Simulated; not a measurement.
# Simulated STM of Al(221), part 2 of 4

Aim: Tersoff-Hamann images and vacuum spectra of Al(221).

Plane-wave DFT, PBE-D3(BJ), built-in PAW (the session's first sound run).

So far, work function, upper face (eV): step 2 (relaxing the slab) 4.01.

### 3. Band densities for the images

This step: plane-wave DFT, PBE-D3(BJ), built-in PAW; Tersoff-Hamann images.

In the Tersoff-Hamann model the current follows the density of the states between the Fermi level and the bias, at the tip's place. That density is a faint tail, so the mesh is dense, empty bands are added and converged tightly, and narrow windows give the spectrum.

Contents of input.yaml:

```yaml
crystal:
  lattice:
    - [2.86378246, 0.0, 0.0]
    - [0.0, 8.59134739, 0.0]
    - [0.0, 0.0, 25.775]
  atoms:
    - { symbol: Al, position: [0.5, 0.83333333, 0.3297769156] }
    - { symbol: Al, position: [0.0, 0.11111111, 0.3559650824] }
    - { symbol: Al, position: [0.5, 0.38888889, 0.3821532493] }
    - { symbol: Al, position: [0.0, 0.66666667, 0.4083414161] }
    - { symbol: Al, position: [0.5, 0.942696585, 0.4333992307] }
    - { symbol: Al, position: [0.0, 0.2216555073, 0.4586789427] }
    - { symbol: Al, position: [0.5, 0.5033144284, 0.4854286636] }
    - { symbol: Al, position: [0.0, 0.7810886356, 0.5101071834] }
    - { symbol: Al, position: [0.5, 0.0602715034, 0.5342656741] }
    - { symbol: Al, position: [0.0, 0.3402031748, 0.5593890112] }
    - { symbol: Al, position: [0.5, 0.6222362938, 0.5895506665] }
    - { symbol: Al, position: [0.0, 0.8948556999, 0.6126017023] }
    - { symbol: Al, position: [0.5, 0.1657686462, 0.6361754396] }
    - { symbol: Al, position: [0.0, 0.4381197263, 0.6609807699] }
kpoints:
  mp_grid: { grid: [20, 8, 1] }
hamiltonian:
  xc: pbe
  dispersion: d3bj
scf:
  occupations: { method: fermi_dirac, width: 0.05 }
  convergence: { dr2_threshold: 1.0e-09 }
  n_extra_bands: 28
efield:
  axis: 3
  dipole_correction: true
  ramp_position: 0.97
  ramp_width: 0.06
output:
  band_densities:
    - { e_range: [-0.05, 0] }
    - { e_range: [-0.4, 0] }
    - { e_range: [-1.2, 0] }
    - { e_range: [0, 0.05] }
    - { e_range: [0, 0.4] }
    - { e_range: [0, 1.2] }
    - { e_range: [-2.0, -1.8] }
    - { e_range: [-1.8, -1.6] }
    - { e_range: [-1.6, -1.4] }
    - { e_range: [-1.4, -1.2] }
    - { e_range: [-1.2, -1.0] }
    - { e_range: [-1.0, -0.8] }
    - { e_range: [-0.8, -0.6] }
    - { e_range: [-0.6, -0.4] }
    - { e_range: [-0.4, -0.2] }
    - { e_range: [-0.2, 0.0] }
    - { e_range: [0.0, 0.2] }
    - { e_range: [0.2, 0.4] }
    - { e_range: [0.4, 0.6] }
    - { e_range: [0.6, 0.8] }
    - { e_range: [0.8, 1.0] }
    - { e_range: [1.0, 1.2] }
    - { e_range: [1.2, 1.4] }
    - { e_range: [1.4, 1.6] }
    - { e_range: [1.6, 1.8] }
    - { e_range: [1.8, 2.0] }
  band_residual_tolerance: 0.0001
  dos: { projected: true, e_range: [-5, 4] }
  write_potential: true
  write_density: true
  volumetric_format: npy
```

On the command line:

```console
dft run input.yaml --threads 2 --pin off --max-ram 3072MiB --backend cpu --events-out ev --progress --plain --runs-dir out
```

Numbers of over 12 decimals in the logs are rounded to 6 here.

The log of the run:

```text
[...]
Crystal: 14 atoms, lattice volume = 634.162 Å³
Basis set: ecut = 420 eV, 12435 PW (Γ)
Bands: 49, of which v1, the nominal top of the filled ones, is band 21 counted from 1 (20 counted from 0)
Symmetry: 2 space group operations
[...]
k-points: 55 of 160 (time reversal used)
[...]
SCF iter   1: F=—  HF=-7525.662651 eV  |F-HF|=—  |Δ(HF+E_count)|=         —  Δρ=1.29e-3  dr2=7.38e-2  ethr=1.77e-3  p=-0.004 e·Å  D=-1.05e-3 V/Å  ΔV_dip=0.03 eV  dr2_dipole=4.08e-3  V_vac-E_F(+/−)=4.00/3.97 eV  ⟨swp⟩=8.2  Hψ=14933  notcnv=0  defer=680
[...]
SCF iter   8: F=-7525.658197 eV  HF=-7525.658197 eV  |F-HF|=1.56e-10  |Δ(HF+E_count)|=   2.33e-9  Δρ=1.31e-7  dr2=2.41e-10  ethr=2.38e-12  p=0.002 e·Å  D=7.01e-4 V/Å  ΔV_dip=-0.02 eV  dr2_dipole=1.49e-12  V_vac-E_F(+/−)=4.00/4.02 eV  ⟨swp⟩=36.2  Hψ=26018  notcnv=0
SCF 1 converged in 8 iterations: F = -7525.658197 eV  dr2 = 2.41e-10
[...]
SCF converged after 8 iterations
Free energy (F): -7525.658197 eV
[...]
Internal energy: -7525.608381 eV  (E = F + TS)
E sigma→0 (E₀):  -7525.633289 eV
Entropy (-TS):   -0.049816 eV (-3.558 meV/atom)
Fermi energy:    0.399493 eV
Dipole field:    D = 0.000702 V/Å  (p = 0.002459 e·Å, saw-weighted, corrected)
Work function:   Φ+ = 4.0020 eV   Φ− = 4.0201 eV
[...]
--- Band table (eV; the first three rows and the last of 55) ---
  k-point 0: bands = [... 17 lower, -1.1262, -0.8463, 0.0332, 0.4007, 0.5117, 0.5821, 1.2524, 2.2512, ... 24 higher]
  k-point 1: bands = [... 17 lower, -1.0093, -0.7358, -0.1529, 0.3071, 0.6039, 1.0811, 1.2510, 1.9160, ... 24 higher]
  k-point 2: bands = [... 17 lower, -0.8384, -0.5703, 0.0935, 0.4327, 0.7695, 1.0672, 1.4677, 2.3156, ... 24 higher]
  k-point 54: bands = [... 17 lower, -1.1283, -0.8780, -0.8597, -0.6363, -0.5993, -0.0158, 0.0360, 0.9753, ... 24 higher]
--- Band densities, each state counted as filled ---
  window                                       electrons  max residual (eV)  cut levels
  e_range: [-0.05, 0]                           0.350000             7.9e-6           0
  e_range: [-0.4, 0]                            2.537500             7.9e-6           0
  e_range: [-1.2, 0]                            7.137500             7.9e-6           0
  e_range: [0, 0.05]                            0.262500             8.5e-6           0
  e_range: [0, 0.4]                             2.587500             4.8e-5           0
  e_range: [0, 1.2]                             8.312500             4.8e-5           0
  e_range: [-2, -1.8]                           0.950000             5.4e-6           0
  e_range: [-1.8, -1.6]                         0.937500             4.0e-6           0
  e_range: [-1.6, -1.4]                         1.062500             5.0e-6           0
  e_range: [-1.4, -1.2]                         1.050000             4.5e-6           0
  e_range: [-1.2, -1]                           1.225000             5.6e-6           0
  e_range: [-1, -0.8]                           1.312500             5.3e-6           0
  e_range: [-0.8, -0.6]                         0.900000             5.4e-6           0
  e_range: [-0.6, -0.4]                         1.162500             5.4e-6           0
  e_range: [-0.4, -0.2]                         1.250000             5.2e-6           0
  e_range: [-0.2, 0]                            1.287500             7.9e-6           0
  e_range: [0, 0.2]                             1.162500             4.8e-5           0
  e_range: [0.2, 0.4]                           1.425000             4.6e-5           0
  e_range: [0.4, 0.6]                           1.587500             4.8e-5           0
  e_range: [0.6, 0.8]                           1.262500             3.3e-5           0
  e_range: [0.8, 1]                             1.412500             3.3e-5           0
  e_range: [1, 1.2]                             1.462500             3.2e-5           0
  e_range: [1.2, 1.4]                           1.225000             3.5e-5           0
  e_range: [1.4, 1.6]                           1.550000             2.5e-5           0
  e_range: [1.6, 1.8]                           1.100000             3.1e-5           0
  e_range: [1.8, 2]                             1.487500             3.2e-5           0
```

The job ended after 2.4 min (2 threads of Arm Neoverse V2, shared host; peak memory 2 GiB).

This step gave:

```
energy at zero smearing   : -7525.6333 eV
work function, upper face : 4.002 eV
dipole along the normal   : 0.002459 e·Å
decay constant at -0.05 V : 1.141 Å⁻¹
decay constant at -0.4 V  : 1.127 Å⁻¹
decay constant at -1.2 V  : 1.164 Å⁻¹
decay constant at +0.05 V : 1.064 Å⁻¹
decay constant at +0.4 V  : 1.026 Å⁻¹
decay constant at +1.2 V  : 1.001 Å⁻¹
```

Tip height over the top atom over a1 and a2. Constant current at the density 1.332e-04 e/Å^3, sample bias +0.4 V.

Values in Å, 12 rows by 16 columns, each cell a mean:
```
2.50 2.50 2.50 2.50 2.50 2.50 2.50 2.50 2.50 2.50 2.50 2.50 2.50 2.50 2.50 2.50
2.41 2.41 2.41 2.40 2.40 2.39 2.39 2.38 2.38 2.38 2.39 2.39 2.40 2.40 2.41 2.41
2.34 2.34 2.33 2.32 2.31 2.30 2.29 2.28 2.28 2.28 2.29 2.30 2.31 2.33 2.33 2.34
2.49 2.49 2.48 2.46 2.43 2.41 2.38 2.37 2.36 2.37 2.39 2.41 2.44 2.46 2.48 2.49
2.91 2.91 2.90 2.88 2.85 2.82 2.80 2.78 2.78 2.78 2.80 2.83 2.86 2.88 2.90 2.91
3.23 3.23 3.22 3.20 3.18 3.16 3.14 3.13 3.13 3.13 3.15 3.16 3.19 3.20 3.22 3.23
3.39 3.39 3.38 3.37 3.36 3.34 3.33 3.32 3.32 3.32 3.33 3.34 3.36 3.37 3.38 3.39
3.40 3.40 3.39 3.38 3.37 3.36 3.35 3.34 3.34 3.34 3.35 3.36 3.37 3.38 3.39 3.40
3.27 3.27 3.27 3.26 3.25 3.24 3.24 3.23 3.23 3.23 3.24 3.25 3.25 3.26 3.27 3.27
3.07 3.07 3.07 3.07 3.07 3.06 3.06 3.06 3.06 3.06 3.06 3.06 3.07 3.07 3.07 3.07
2.83 2.83 2.83 2.84 2.84 2.85 2.85 2.85 2.85 2.85 2.85 2.85 2.84 2.83 2.83 2.83
2.64 2.64 2.64 2.65 2.65 2.66 2.66 2.66 2.66 2.66 2.66 2.66 2.65 2.65 2.64 2.64
```
Columns: a1 from 0 to 0.95; rows upwards: a2 from 0 to 0.967.

Tip height over the top atom over a1 and a2. Constant current at the density 2.202e-06 e/Å^3, sample bias +0.4 V.

Ten even steps from '0' (4.49 Å) to '9' (5.29 Å), each cell a mean:
```
11111111111111111111
00000000000000000000
00000000000000000000
00000000000000000000
00000000000000000000
11111111111111111111
22222222222222222222
44444444444444444444
66666666666666666666
77777777777777777777
88888888888888888888
99999999999999999999
99999999999999999999
99999999999999999999
99999999999999999999
99999999999999999999
88888888888888888888
77777777777777777777
66666666666666666666
55555555555555555555
33333333333333333333
22222222222222222222
```
Columns: a1 from 0 to 0.95; rows upwards: a2 from 0 to 0.967.

Tip height over the top atom over a1 and a2. Constant current at the density 8.609e-06 e/Å^3, sample bias +1.2 V.

Ten even steps from '_' (4.47 Å) to '@' (5.30 Å), each cell a mean:
```
________________________________________
________________________________________
________________________________________
________________________________________
::::::::..........................::::::
----------------------------------------
++++++++++++++++++++++++++++++++++++++++
****************************************
%%%%%%%%%%%%%%%%%%%%%%%%%%%%%%%%%%%%%%%%
@@@@@@@@@@@@@@@@@@@@@@@@@@@@@@@@@@@@@@@@
@@@@@@@@@@@@@@@@@@@@@@@@@@@@@@@@@@@@@@@@
@@@@@@@@@@@@@@@@@@@@@@@@@@@@@@@@@@@@@@@@
@@@@@@@@@@@@@@@@@@@@@@@@@@@@@@@@@@@@@@@@
@@@@@@@@@@@@@@@@@@@@@@@@@@@@@@@@@@@@@@@@
%%%%%%%%%%%%%%%%%%%%%%%%%%%%%%%%%%%%%%%%
%%%%%%%%%%######################%%%%%%%%
########**************************######
++++++++++++++++++++++++++++++++++++++++
========================================
----------------------------------------
::::::::::::::::::::::::::::::::::::::::
........................................
```
Columns: a1 from 0 to 0.95; rows upwards: a2 from 0 to 0.967.

Tip height over the top atom over a1 and a2. Constant current at the density 1.969e-06 e/Å^3, sample bias -1.2 V.

Values in Å, 12 rows by 16 columns, each cell a mean:
```
4.50 4.50 4.50 4.50 4.50 4.50 4.50 4.50 4.50 4.50 4.50 4.50 4.50 4.50 4.50 4.50
4.46 4.46 4.46 4.46 4.46 4.46 4.46 4.45 4.45 4.46 4.46 4.46 4.46 4.46 4.46 4.46
4.60 4.60 4.60 4.60 4.59 4.59 4.59 4.59 4.59 4.59 4.59 4.59 4.59 4.60 4.60 4.60
4.85 4.85 4.84 4.84 4.84 4.83 4.83 4.83 4.83 4.83 4.83 4.83 4.84 4.84 4.84 4.85
5.09 5.09 5.09 5.08 5.08 5.08 5.07 5.07 5.07 5.07 5.08 5.08 5.08 5.09 5.09 5.09
5.23 5.23 5.23 5.23 5.23 5.22 5.22 5.22 5.22 5.22 5.22 5.22 5.23 5.23 5.23 5.23
5.29 5.29 5.29 5.29 5.28 5.28 5.28 5.28 5.28 5.28 5.28 5.28 5.28 5.29 5.29 5.29
5.26 5.26 5.26 5.25 5.25 5.25 5.25 5.24 5.24 5.24 5.25 5.25 5.25 5.25 5.26 5.26
5.14 5.14 5.14 5.14 5.13 5.13 5.13 5.13 5.13 5.13 5.13 5.13 5.13 5.14 5.14 5.14
4.98 4.98 4.98 4.98 4.98 4.98 4.97 4.97 4.97 4.97 4.97 4.98 4.98 4.98 4.98 4.98
4.80 4.80 4.80 4.80 4.80 4.80 4.79 4.79 4.79 4.79 4.80 4.80 4.80 4.80 4.80 4.80
4.64 4.64 4.64 4.64 4.64 4.64 4.64 4.64 4.64 4.64 4.64 4.64 4.64 4.64 4.64 4.64
```
Columns: a1 from 0 to 0.95; rows upwards: a2 from 0 to 0.967.

Density over a1 and a2. Constant height 5 Å over the top atom, sample bias +0.05 V.

Ten even steps from '_' (0.33 × 1e-7 e/Å³) to '@' (1.04 × 1e-7 e/Å³), each cell a mean:
```
________________________________________
________________________________________
________________________________________
________________________________________
________________________________________
________________________________________
........................................
::::::::::::::::::::::::::::::::::::::::
========--------------------------======
++++++++++++++++++======++++++++++++++++
############******************##########
@@@@@@%%%%%%%%%%##########%%%%%%%%%%@@@@
@@@@@@@@@@@@@@%%%%%%%%%%%%%%@@@@@@@@@@@@
@@@@@@@@@@@@@@%%%%%%%%%%%%%%@@@@@@@@@@@@
@@@@%%%%%%%%%%%%##########%%%%%%%%%%%%@@
##############**************############
******++++++++++++++++++++++++++++++****
================----------==============
------------::::::::::::::::::----------
::::::::::::::..............::::::::::::
........................................
________________________________________
```
Columns: a1 from 0 to 0.95; rows upwards: a2 from 0 to 0.967.

The local density of states 4 A over the top atom by energy, zero at the Fermi level; values in e/(Å³ eV):

| energy (eV) | mean over the cell | over Al (atom 14) |
| --- | --- | --- |
| -1.90 | 5.9e-6 | 1.4e-5 |
| -1.70 | 3.0e-6 | 7.1e-6 |
| -1.50 | 5.1e-6 | 1.2e-5 |
| -1.30 | 7.8e-6 | 1.8e-5 |
| -1.10 | 1.6e-5 | 4.2e-5 |
| -0.90 | 1.5e-5 | 3.8e-5 |
| -0.70 | 1.2e-5 | 3.2e-5 |
| -0.50 | 1.1e-5 | 2.8e-5 |
| -0.30 | 1.8e-5 | 3.9e-5 |
| -0.10 | 3.0e-5 | 6.4e-5 |
| -0.03 | 2.5e-5 | 5.6e-5 |
| 0.03 | 9.9e-6 | 2.0e-5 |
| 0.10 | 3.1e-5 | 5.7e-5 |
| 0.30 | 5.7e-5 | 1.2e-4 |
| 0.50 | 4.2e-5 | 9.5e-5 |
| 0.70 | 4.9e-5 | 1.1e-4 |
| 0.90 | 6.2e-5 | 1.3e-4 |
| 1.10 | 8.1e-5 | 1.8e-4 |
| 1.30 | 1.1e-4 | 2.4e-4 |
| 1.50 | 6.9e-5 | 1.5e-4 |
| 1.70 | 5.2e-5 | 1.2e-4 |
| 1.90 | 1.6e-4 | 3.1e-4 |

States from 0 to 0.4 eV. Table of planar mean of the window's density by height over the top atom:

| height over the top atom (Å) | planar mean of the window's density (e/Å³) |
| --- | --- |
| 1.50 | 0.00222 |
| 1.75 | 0.00144 |
| 2.00 | 9.2e-4 |
| 2.25 | 5.7e-4 |
| 2.50 | 3.5e-4 |
| 2.75 | 2.2e-4 |
| 3.00 | 1.3e-4 |
| 3.25 | 8.1e-5 |
| 3.50 | 4.9e-5 |
| 3.75 | 2.9e-5 |
| 4.00 | 1.8e-5 |
| 4.25 | 1.0e-5 |
| 4.50 | 6.2e-6 |
| 4.75 | 3.7e-6 |
| 5.00 | 2.2e-6 |
| 5.25 | 1.3e-6 |
| 5.50 | 7.7e-7 |
| 5.75 | 4.6e-7 |
| 6.00 | 2.7e-7 |
| 6.25 | 1.6e-7 |
| 6.50 | 9.6e-8 |
| 6.75 | 5.7e-8 |
| 7.00 | 3.4e-8 |

Projected DOS per atom over height of the atomic layer and energy from the Fermi level. Layers: Al Al Al Al Al Al Al Al Al Al Al Al Al Al from below.

Ten even steps from '_' (0.257 states/eV) to '@' (0.679 states/eV), each cell a mean:
```
**++++==++++====++++==++==**
**##==--==++----++==--==****
%%++##--==============##++##
@@##++==++--====--++==++**@@
%%++==--==::----::----==++##
**++==::--------------==++**
**====::--::::::::----====**
@@##**----------------++**%%
@@####========--======####@@
**==++--::--::----::--**--++
**==----::..::::::::------++
++----....::::::::....----==
**--==::--::--::::::------**
------............::::------
--::--................::::==
**--==------::::------==--**
======::::::::::::::::======
--::::::..::::::::..--::::--
::--::--::::::::::::--::--::
____________..______________
..::::::::........::::::::..
..____..____....____..______
```
Columns: height of the atomic layer (Å) from 8.5 to 17.0 (not evenly spaced); rows upwards: energy from the Fermi level (eV) from -4.97 to 3.92.

Band density in the cb plane at fractional x = 0.000, with atoms of Al within 0.2 Å of it.

Values in units of 1e-3 Å⁻³, 12 rows by 16 columns, each cell a mean:
```
0.1 0.5 0.8 1.5 1.5 0.9 1.2 0.9 0.9 1.1 1.6 1.0 0.2 0.0 0.0 0.0
0.2 0.8 0.8 0.9 1.1 0.7 1.6 1.1 0.9 0.8 1.8 1.1 0.1 0.0 0.0 0.0
0.2 0.8 1.1 1.0 0.9 1.0 1.3 0.6 1.0 1.3 2.0 0.7 0.1 0.0 0.0 0.0
0.1 0.4 0.8 1.2 0.4 1.6 1.8 1.3 1.4 1.1 1.0 0.5 0.1 0.0 0.0 0.0
0.0 0.1 0.5 1.8 1.1 1.7 1.6 1.0 1.3 1.0 1.2 1.2 0.4 0.1 0.0 0.0
0.0 0.1 0.6 2.3 2.1 1.0 1.8 1.1 0.7 0.5 1.6 2.8 1.4 0.2 0.0 0.0
0.0 0.1 0.8 2.3 1.7 0.7 1.9 1.6 0.9 1.0 1.0 1.7 2.1 0.2 0.0 0.0
0.0 0.2 0.6 1.2 1.1 1.1 1.6 1.5 0.5 2.4 1.9 2.0 1.5 0.2 0.0 0.0
0.0 0.2 0.7 0.8 1.3 1.2 1.1 1.4 1.0 2.2 1.7 1.3 0.6 0.1 0.0 0.0
0.0 0.3 1.1 1.1 1.8 1.1 1.1 1.8 1.5 1.0 1.0 0.7 0.3 0.1 0.0 0.0
0.1 0.4 0.9 0.5 1.3 1.6 1.7 1.6 1.3 1.0 1.0 0.6 0.2 0.0 0.0 0.0
0.1 0.4 1.1 1.6 1.3 1.0 1.2 1.0 1.1 1.6 1.6 0.7 0.2 0.0 0.0 0.0
```
Columns run along c (16.0 Å, from fractional 0.23 to 0.85 of the cell), rows up along b (8.6 Å). Atoms in or near the plane, at fractional coordinates: Al at (0.36, 0.11), Al at (0.41, 0.67), Al at (0.46, 0.22), Al at (0.51, 0.78), Al at (0.56, 0.34), Al at (0.61, 0.89), Al at (0.66, 0.44).

Band density in the cb plane at fractional x = 0.000, with atoms of Al within 0.2 Å of it.

Values in units of 1e-2 Å⁻³, 12 rows by 16 columns, each cell a mean:
```
0.1 0.5 0.8 1.0 0.8 1.0 0.9 0.9 0.9 0.8 1.2 0.7 0.1 0.0 0.0 0.0
0.1 0.6 0.6 0.8 0.9 1.0 1.1 0.9 0.9 0.6 1.1 0.7 0.1 0.0 0.0 0.0
0.1 0.5 0.7 1.1 1.2 1.0 0.8 0.4 0.9 1.0 1.1 0.4 0.1 0.0 0.0 0.0
0.1 0.2 0.5 1.2 0.5 0.9 0.8 0.8 1.0 0.9 0.7 0.3 0.1 0.0 0.0 0.0
0.0 0.1 0.3 1.1 0.8 1.1 0.9 0.7 0.9 0.8 0.9 0.8 0.3 0.0 0.0 0.0
0.0 0.1 0.3 1.0 1.3 1.0 1.3 0.8 0.8 0.7 1.2 1.7 0.9 0.1 0.0 0.0
0.0 0.1 0.4 1.0 0.9 0.7 1.2 1.0 1.0 1.0 0.8 1.1 1.4 0.2 0.0 0.0
0.0 0.1 0.5 0.9 0.8 1.0 0.9 0.8 0.4 1.1 1.1 1.6 1.1 0.1 0.0 0.0
0.0 0.2 0.8 1.0 1.0 1.0 0.7 0.9 0.8 1.1 1.0 1.2 0.5 0.1 0.0 0.0
0.0 0.4 1.3 1.1 1.2 0.8 0.6 0.9 1.1 0.9 0.8 0.7 0.2 0.0 0.0 0.0
0.1 0.5 1.2 0.5 1.1 1.2 1.1 0.9 0.8 0.8 0.8 0.5 0.2 0.0 0.0 0.0
0.1 0.5 1.2 1.1 0.9 1.0 0.9 0.9 0.9 1.0 1.1 0.6 0.1 0.0 0.0 0.0
```
Columns run along c (16.0 Å, from fractional 0.23 to 0.85 of the cell), rows up along b (8.6 Å). Atoms in or near the plane, at fractional coordinates: Al at (0.36, 0.11), Al at (0.41, 0.67), Al at (0.46, 0.22), Al at (0.51, 0.78), Al at (0.56, 0.34), Al at (0.61, 0.89), Al at (0.66, 0.44).

(Part 2 of 4 ends here.)

[Logs are printed without paths, hosts, clocks, repeated set-up lines and the standing remarks that a program may print on its own settings, such as how far it seeks lower states.]

[Hosts, paths, dates, database ids (printed as entryN), source tags and the programs' standing remarks are cut or masked in the printed files.]
